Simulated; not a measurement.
# Polarity and tunnelling in Zn/BeO/Ru, part 5 of 6

Both polarities of the barrier in Zn/BeO/Ru, relaxed and compared. The lower electrode is Zn hcp(0001), the upper one Ru hcp(0001); the barrier is BeO wurtzite(0001) (whole bilayers). In the first transport cell, after relaxation, the nearest pair of electrode and barrier is Zn–O at 2.13 Å, along the normal, at the lower face and Ru–Be at 2.68 Å, along the normal, at the upper one. All share a net of side 2.66 Å, which strains the lower electrode by +0.0 %, the upper one by -2.2 % and the barrier by -1.8 %, against typed lattice constants near PBE's. The first steps treat the bulk electrodes alone.

PBE DFT, plane waves, PAW files (the session's first sound run).

So far, transmission at the Fermi level (a spin, zone mean): step 5 (transmission over a wide range of energy, polarity O face on the lower …) 1.2e-4; step 6 (conductance on a fine mesh, polarity O face on the lower electrode, gap between …) 2.1e-4.

## 8. Transmission over a wide range of energy, polarity Be face on the lower electrode, gap between the electrodes 11.76 Å

This step: PBE DFT, plane waves, PAW files; ballistic transmission by layer matching between semi-infinite leads.

System of this step: Zn/BeO/Ru. The cell holds 30 atoms: 11 Zn, 4 Be, 4 O and 11 Ru. Its edges and angles: a = 2.660 Å, b = 2.660 Å, c = 72.656 Å, α = 90.0°, β = 90.0°, γ = 120.0°. Regions: left electrode, 11 atoms (11 Zn); barrier, 8 atoms (4 Be and 4 O); right electrode, 11 atoms (11 Ru). Vacuum lies along c.

A wide window again for the changed junction, to set beside the first polarity.

input.yaml

```yaml
crystal:
  lattice:
    - [2.66, 0.0, 0.0]
    - [-1.33, 2.3036275741, 0.0]
    - [0.0, 0.0, 72.655633381]
  atoms:
    - { symbol: Zn, position: [0.33333333, 0.66666667, 0.0963449037] }
    - { symbol: Zn, position: [0.0, 0.0, 0.1312532857] }
    - { symbol: Zn, position: [0.33333333, 0.66666667, 0.1661616677] }
    - { symbol: Zn, position: [0.0, 0.0, 0.2010700497] }
    - { symbol: Zn, position: [0.33333333, 0.66666667, 0.2359784317] }
    - { symbol: Zn, position: [0.0, 0.0, 0.2708868137] }
    - { symbol: Zn, position: [0.33333333, 0.66666667, 0.3057951958] }
    - { symbol: Zn, position: [0.0, 0.0, 0.3407035778] }
    - { symbol: Zn, position: [0.33333333, 0.66666667, 0.3756119598] }
    - { symbol: Zn, position: [0.0, 0.0, 0.4105203418] }
    - { symbol: Zn, position: [0.33333333, 0.66666667, 0.4436948795] }
    - { symbol: Be, position: [0.66666667, 0.33333333, 0.4772475563] }
    - { symbol: O, position: [0.0, 0.0, 0.4841648833] }
    - { symbol: Be, position: [0.0, 0.0, 0.5079717874] }
    - { symbol: O, position: [0.66666667, 0.33333333, 0.5147982474] }
    - { symbol: Be, position: [0.66666667, 0.33333333, 0.5385474893] }
    - { symbol: O, position: [0.0, 0.0, 0.5453828624] }
    - { symbol: Be, position: [0.0, 0.0, 0.5692708086] }
    - { symbol: O, position: [0.66666667, 0.33333333, 0.5756636318] }
    - { symbol: Ru, position: [0.66666667, 0.33333333, 0.6055822108] }
    - { symbol: Ru, position: [0.33333333, 0.66666667, 0.6342373952] }
    - { symbol: Ru, position: [0.66666667, 0.33333333, 0.6641726953] }
    - { symbol: Ru, position: [0.33333333, 0.66666667, 0.6941079954] }
    - { symbol: Ru, position: [0.66666667, 0.33333333, 0.7240432956] }
    - { symbol: Ru, position: [0.33333333, 0.66666667, 0.7539785957] }
    - { symbol: Ru, position: [0.66666667, 0.33333333, 0.7839138958] }
    - { symbol: Ru, position: [0.33333333, 0.66666667, 0.8138491959] }
    - { symbol: Ru, position: [0.66666667, 0.33333333, 0.8437844961] }
    - { symbol: Ru, position: [0.33333333, 0.66666667, 0.8737197962] }
    - { symbol: Ru, position: [0.66666667, 0.33333333, 0.9036550963] }
kpoints:
  mp_grid: { grid: [12, 12, 1] }
scf:
  occupations: { method: fermi_dirac, width: 0.1 }
  max_iter: 150
hamiltonian:
  xc: pbe
output:
  transmission:
    kmesh: [18, 18]
    e_range: [-2.5, 2.5]
    de: 0.1
    leads: [[4, 6], [24, 26]]
  dos: { projected: true, e_range: [-6, 5], de: 0.05 }
  write_potential: true
  write_density: true
  volumetric_format: npy
```

Started as:

```bash
$ dft run input.yaml --threads 4 --pin off --max-ram 12288MiB --backend cpu --events-out ev --progress --plain --runs-dir out
```

Numbers of over 12 decimals in the logs are rounded to 6 here.

The log of the run:

```text
[...]
Crystal: 30 atoms, lattice volume = 445.208 Å³
Basis set: ecut = 420 eV, 8889 PW (Γ)
Bands: 204, of which v1, the nominal top of the filled ones, is band 170 counted from 1 (169 counted from 0)
Symmetry: 6 space group operations
[...]
k-points: 19 of 144 (time reversal used)
[...]
SCF iter   1: F=—  HF=-103825.315813 eV  |F-HF|=—  |Δ(HF+E_count)|=         —  Δρ=1.58e-2  dr2=3.01e2  ethr=1.77e-3  ⟨swp⟩=8.3  Hψ=18198  notcnv=0  defer=61
[...]
SCF iter  11: F=-103824.552628 eV  HF=-103824.552628 eV  |F-HF|=1.09e-8  |Δ(HF+E_count)|=   1.59e-9  Δρ=1.06e-6  dr2=1.33e-8  ethr=2.94e-11  ⟨swp⟩=16.1  Hψ=17529  notcnv=0
SCF 1 converged in 11 iterations: F = -103824.552628 eV  dr2 = 1.33e-8
[...]
transmission: 248 of 2479 steps passed
transmission: 496 of 2479 steps passed
[...]
transmission: 2479 of 2479 steps passed
[...]
SCF converged after 11 iterations
Free energy (F): -103824.552628 eV
[...]
Internal energy: -103824.177509 eV  (E = F + TS)
E sigma→0 (E₀):  -103824.365069 eV
Entropy (-TS):   -0.375119 eV (-12.504 meV/atom)
Fermi energy:    12.542080 eV
[...]
--- Band table (eV; the first three rows and the last of 19) ---
  k-point 0: bands = [... 166 lower, 10.5580, 10.5580, 11.2955, 11.4198, 11.4198, 11.5444, 11.6410, 11.6410, ... 30 higher]
  k-point 1: bands = [... 166 lower, 10.6295, 10.7485, 10.9873, 11.1339, 11.2825, 11.2988, 11.5356, 11.6526, ... 30 higher]
  k-point 2: bands = [... 166 lower, 10.7848, 10.9681, 11.0185, 11.1718, 11.2136, 11.2238, 11.3165, 11.3403, ... 30 higher]
  k-point 18: bands = [... 166 lower, 13.1375, 13.1500, 13.1613, 13.2170, 13.3950, 13.3979, 13.4547, 13.4627, ... 30 higher]
--- Transmission ---
  basis      : 55 plane waves across, 67 finite elements along
  points     : 37, standing for a mesh of 18 x 18
[...]
channels       : 5.771605e-1 a spin
[...]
slowest decay  : 0.0392 /Å at (0.2778, 0.1667)
[...]
channels       : 1.395062e0 a spin
[...]
slowest decay  : 0.0799 /Å at (0.2778, 0.1667)
  junction   : crystal 0 to crystal 1, 19.11 to 53.00 Å
    transmission   : 2.126021e-5 a spin
[...]
```

The job ended after 3.8 min (4 threads of Arm Neoverse V1, shared host; peak memory 3.2 GiB; 14 min of CPU time).

This step gave:

* free energy: -103824.5526 eV
* Fermi energy: 12.54 eV
* transmission at the Fermi level (a spin, zone mean): 2.13e-5
* channels of the lower lead: 0.5772
* channels of the upper lead: 1.395
* potential step in the lower lead: 87.2 meV
* potential step in the upper lead: 13 meV

One spin. Table of transmission, zone mean by energy, zero at the Fermi level:

| energy (eV) | transmission, zone mean |
| --- | --- |
| -2.50 | 8.5e-4 |
| -2.30 | 7.1e-4 |
| -2.20 | 6.2e-4 |
| -2.00 | 6.3e-4 |
| -1.80 | 3.7e-4 |
| -1.60 | 2.8e-4 |
| -1.50 | 2.5e-4 |
| -1.30 | 1.0e-4 |
| -1.10 | 8.1e-5 |
| -0.90 | 3.5e-4 |
| -0.80 | 3.6e-4 |
| -0.60 | 5.1e-5 |
| -0.40 | 4.1e-5 |
| -0.30 | 3.7e-5 |
| -0.10 | 2.1e-5 |
| 0.00 | 2.1e-5 |
| 0.10 | 3.9e-5 |
| 0.30 | 4.1e-5 |
| 0.40 | 4.0e-5 |
| 0.60 | 5.6e-5 |
| 0.80 | 7.8e-5 |
| 0.90 | 9.8e-5 |
| 1.10 | 1.2e-4 |
| 1.30 | 1.5e-4 |
| 1.50 | 1.9e-4 |
| 1.60 | 1.8e-4 |
| 1.80 | 2.8e-4 |
| 2.00 | 1.2e-4 |
| 2.20 | 1.2e-4 |
| 2.30 | 1.1e-4 |
| 2.50 | 1.4e-4 |

One spin. The open channels, zone mean by energy, zero at the Fermi level:

```csv
energy (eV),lower lead,upper lead
-2.50,0.846,1.60
-2.40,0.864,1.60
-2.20,0.809,1.43
-2.10,0.855,1.63
-2.00,0.855,1.51
-1.80,0.818,1.90
-1.70,0.799,1.88
-1.60,0.799,1.75
-1.40,0.762,1.80
-1.30,0.781,1.49
-1.10,0.818,1.54
-1.00,0.781,1.58
-0.90,0.781,1.47
-0.70,0.707,1.58
-0.60,0.688,1.62
-0.50,0.688,1.64
-0.30,0.633,1.38
-0.20,0.670,1.45
-0.10,0.614,1.41
0.00,0.577,1.40
0.10,0.571,1.36
0.20,0.688,1.28
0.30,0.744,1.41
0.50,0.781,1.43
0.60,0.855,1.49
0.70,0.855,1.58
0.90,0.892,1.89
1.00,0.954,1.98
1.10,0.954,1.92
1.30,0.991,1.95
1.40,1.16,1.97
1.60,1.18,1.40
1.70,1.16,1.48
1.80,1.16,1.48
2.00,1.16,0.639
2.10,1.17,0.574
2.20,1.19,0.574
2.40,1.29,0.630
2.50,1.22,0.630
```

Transmission over k1 and k2. At 0.0000 eV from the Fermi level.

Ten even steps from '0' (0.00 × 1e-3) to '9' (1.32 × 1e-3):
```
000000000000000000
000000000000000000
000000000000000000
000000000000000000
000000000000000000
000000000000000000
000000000000000000
000000000000000000
000000000900000000
000000000000000000
000000000000000000
000000000000000000
000000000000000000
000000000000000000
000000000000000000
000000000000000000
000000000000000000
000000000000000000
```
Columns: k1 (b1) from -0.5 to 0.444; rows upwards: k2 (b2) from -0.5 to 0.444.

Open channels of the lower lead over k1 and k2. At 0.0000 eV from the Fermi level.

Values, 12 rows by 16 columns, each cell a mean:
```
0.00 0.00 0.22 0.37 0.00 0.00 0.52 0.07 0.00 0.00 0.00 0.30 0.85 1.00 0.22 0.00
0.67 0.52 0.00 0.30 0.67 0.67 0.67 0.67 0.00 0.15 0.67 0.67 0.85 0.56 0.59 0.67
0.89 0.00 0.33 1.00 1.00 1.00 1.00 1.00 1.00 0.85 0.22 0.30 0.85 1.00 0.74 0.96
0.89 0.00 0.33 1.00 1.00 1.00 1.00 1.00 1.00 1.00 0.89 0.37 0.19 0.78 0.22 0.30
0.07 0.52 0.33 1.00 1.00 1.00 1.00 1.00 1.00 1.00 1.00 1.00 0.63 0.56 0.15 0.00
0.00 0.00 0.11 0.63 1.00 1.00 1.00 1.00 1.00 1.00 1.00 1.00 1.00 0.33 0.00 0.00
0.00 0.00 0.11 0.48 0.85 1.00 1.00 1.00 1.00 1.00 1.00 1.00 1.00 1.00 0.22 0.30
0.59 0.00 0.33 0.56 0.19 0.78 1.00 1.00 1.00 1.00 1.00 1.00 1.00 1.00 0.22 0.30
1.00 0.85 0.56 1.00 0.63 0.11 0.52 0.96 1.00 1.00 1.00 1.00 1.00 1.00 0.22 0.00
1.00 1.00 0.78 0.63 1.00 0.78 0.67 0.37 0.41 1.00 1.00 1.00 1.00 0.56 0.07 0.59
0.00 0.00 0.33 1.00 0.63 0.11 0.00 0.00 0.00 0.07 0.22 0.00 0.00 0.22 0.07 0.00
0.00 0.00 0.33 1.00 1.00 0.78 0.15 0.00 0.00 0.07 0.44 0.67 0.67 0.89 0.22 0.00
```
Columns: k1 (b1) from -0.5 to 0.444; rows upwards: k2 (b2) from -0.5 to 0.444.

Open channels of the upper lead over k1 and k2. At 0.0000 eV from the Fermi level.

Values, 12 rows by 16 columns, each cell a mean:
```
2.41 3.00 2.33 0.56 0.00 0.00 0.52 2.15 3.00 2.56 1.00 1.00 1.00 1.00 1.00 1.00
1.07 1.67 1.44 0.56 0.37 0.67 0.67 0.37 1.67 1.52 1.00 1.00 1.00 1.00 1.00 1.00
1.78 0.00 0.11 1.07 2.00 2.00 2.00 2.00 1.85 0.59 0.22 0.59 1.33 1.11 1.00 1.00
1.19 0.00 0.33 1.44 2.00 2.00 2.00 2.00 2.00 1.93 1.33 0.37 0.37 0.89 1.00 1.00
1.67 1.37 0.44 1.26 2.00 2.00 2.00 2.00 2.00 2.00 2.00 1.70 0.59 0.67 1.52 1.67
3.00 2.85 1.78 1.26 2.00 2.00 2.00 2.00 2.59 2.00 2.00 2.00 1.63 1.11 2.56 3.00
2.33 2.33 1.89 0.56 0.93 1.89 2.00 2.00 2.00 2.00 2.00 2.00 2.00 0.89 0.59 2.15
1.00 1.00 1.00 0.56 0.19 1.00 1.85 2.00 2.00 2.00 2.00 2.00 2.00 1.33 0.22 0.30
1.89 1.00 1.00 1.30 1.11 0.22 0.52 1.26 2.00 2.00 2.00 2.00 2.00 1.11 0.15 0.00
1.30 1.00 1.00 1.00 1.19 0.89 0.67 0.67 1.26 0.81 1.33 1.33 0.96 0.67 0.67 0.67
1.59 1.00 1.00 1.00 1.00 1.00 1.00 2.78 2.85 1.37 0.22 0.00 0.00 0.67 2.56 3.00
2.93 2.04 1.00 1.30 1.67 1.22 1.00 2.78 3.00 2.56 0.89 0.96 1.33 1.11 1.52 2.85
```
Columns: k1 (b1) from -0.5 to 0.444; rows upwards: k2 (b2) from -0.5 to 0.444.

Projected DOS an atom over height of the atomic layer and energy from the Fermi level. Layers: Zn Zn Zn Zn Zn Zn Zn Zn Zn Zn Zn Be O Be O Be O Be O Ru Ru Ru Ru Ru Ru Ru Ru Ru Ru Ru; projections on atoms miss part of the total, and the computed bands can run out at the top of the range; a column is the mean of 2 neighbouring layers, the last of those left over.

Values in states/eV, 22 rows by 15 columns, each cell a mean:
```
0.04 0.03 0.03 0.03 0.03 0.08 0.04 0.02 0.02 0.11 0.14 0.17 0.16 0.16 0.18
0.06 0.04 0.04 0.04 0.05 0.09 0.02 0.01 0.02 0.12 0.20 0.20 0.20 0.21 0.19
0.06 0.04 0.05 0.04 0.05 0.06 0.01 0.00 0.01 0.13 0.22 0.21 0.20 0.21 0.20
0.07 0.07 0.06 0.07 0.06 0.06 0.01 0.00 0.00 0.10 0.14 0.15 0.15 0.15 0.18
0.08 0.09 0.09 0.08 0.09 0.08 0.01 0.00 0.00 0.12 0.19 0.22 0.22 0.22 0.27
0.08 0.07 0.07 0.08 0.11 0.08 0.01 0.00 0.00 0.21 0.35 0.38 0.38 0.36 0.39
0.14 0.10 0.12 0.11 0.11 0.08 0.01 0.00 0.00 0.71 1.20 1.25 1.29 1.31 0.92
0.15 0.15 0.13 0.15 0.16 0.12 0.01 0.00 0.00 0.73 1.68 1.68 1.62 1.62 1.62
0.13 0.16 0.15 0.15 0.08 0.07 0.01 0.00 0.00 0.66 1.16 1.02 1.02 1.07 1.20
0.07 0.09 0.11 0.10 0.11 0.13 0.01 0.00 0.00 0.56 0.85 0.86 0.87 0.85 1.28
0.06 0.05 0.04 0.06 0.08 0.11 0.02 0.00 0.00 0.51 0.66 0.82 0.79 0.81 1.16
0.09 0.08 0.09 0.07 0.07 0.05 0.01 0.00 0.00 0.61 0.83 0.94 0.96 0.93 1.19
0.16 0.12 0.11 0.14 0.12 0.07 0.01 0.00 0.00 0.61 1.02 1.10 1.12 1.10 1.24
0.16 0.17 0.16 0.17 0.15 0.09 0.01 0.00 0.00 0.89 1.43 1.62 1.58 1.55 1.74
0.17 0.17 0.21 0.16 0.20 0.10 0.01 0.00 0.01 1.04 1.52 1.42 1.46 1.49 1.69
0.22 0.19 0.16 0.19 0.17 0.10 0.02 0.00 0.01 0.75 1.52 1.48 1.46 1.52 1.39
0.23 0.19 0.20 0.20 0.18 0.12 0.02 0.01 0.02 0.49 1.12 1.09 1.08 1.05 0.99
0.24 0.26 0.25 0.23 0.27 0.14 0.03 0.06 0.26 0.89 1.29 1.14 1.18 1.21 1.26
0.23 0.21 0.21 0.22 0.21 0.12 0.06 0.25 0.67 1.17 1.21 1.33 1.29 1.27 1.14
0.20 0.16 0.18 0.17 0.17 0.10 0.17 0.58 0.97 1.23 1.06 1.24 1.20 1.15 1.36
0.23 0.22 0.23 0.23 0.23 0.11 0.49 0.89 0.79 1.32 1.35 1.29 1.31 1.34 1.26
0.19 0.20 0.21 0.20 0.20 0.11 0.64 0.85 0.45 0.98 1.61 1.45 1.48 1.50 0.96
```
Columns: height of the atomic layer (Å) from 8.27 to 64.6 (not evenly spaced); rows upwards: energy from the Fermi level (eV) from -6 to 5.

At the Fermi level the transmission is 2.1e-5, as a zone mean for one spin on this coarse mesh. At the Fermi level the layers of this cell's barrier hold from 1.0e-4 to 0.073 states an eV and atom. In the worse lead the potential repeats within 87 meV, which the program flags as too much for a lead, so G carries that doubt.

(Continued in part 6 of 6.)

[Logs are printed without paths, hosts, clocks, repeated set-up lines and the standing remarks that a program may print on its own settings, such as how far it seeks lower states.]

[Hosts, paths, dates, database ids (printed as entryN), source tags and the programs' standing remarks are cut or masked in the printed files.]
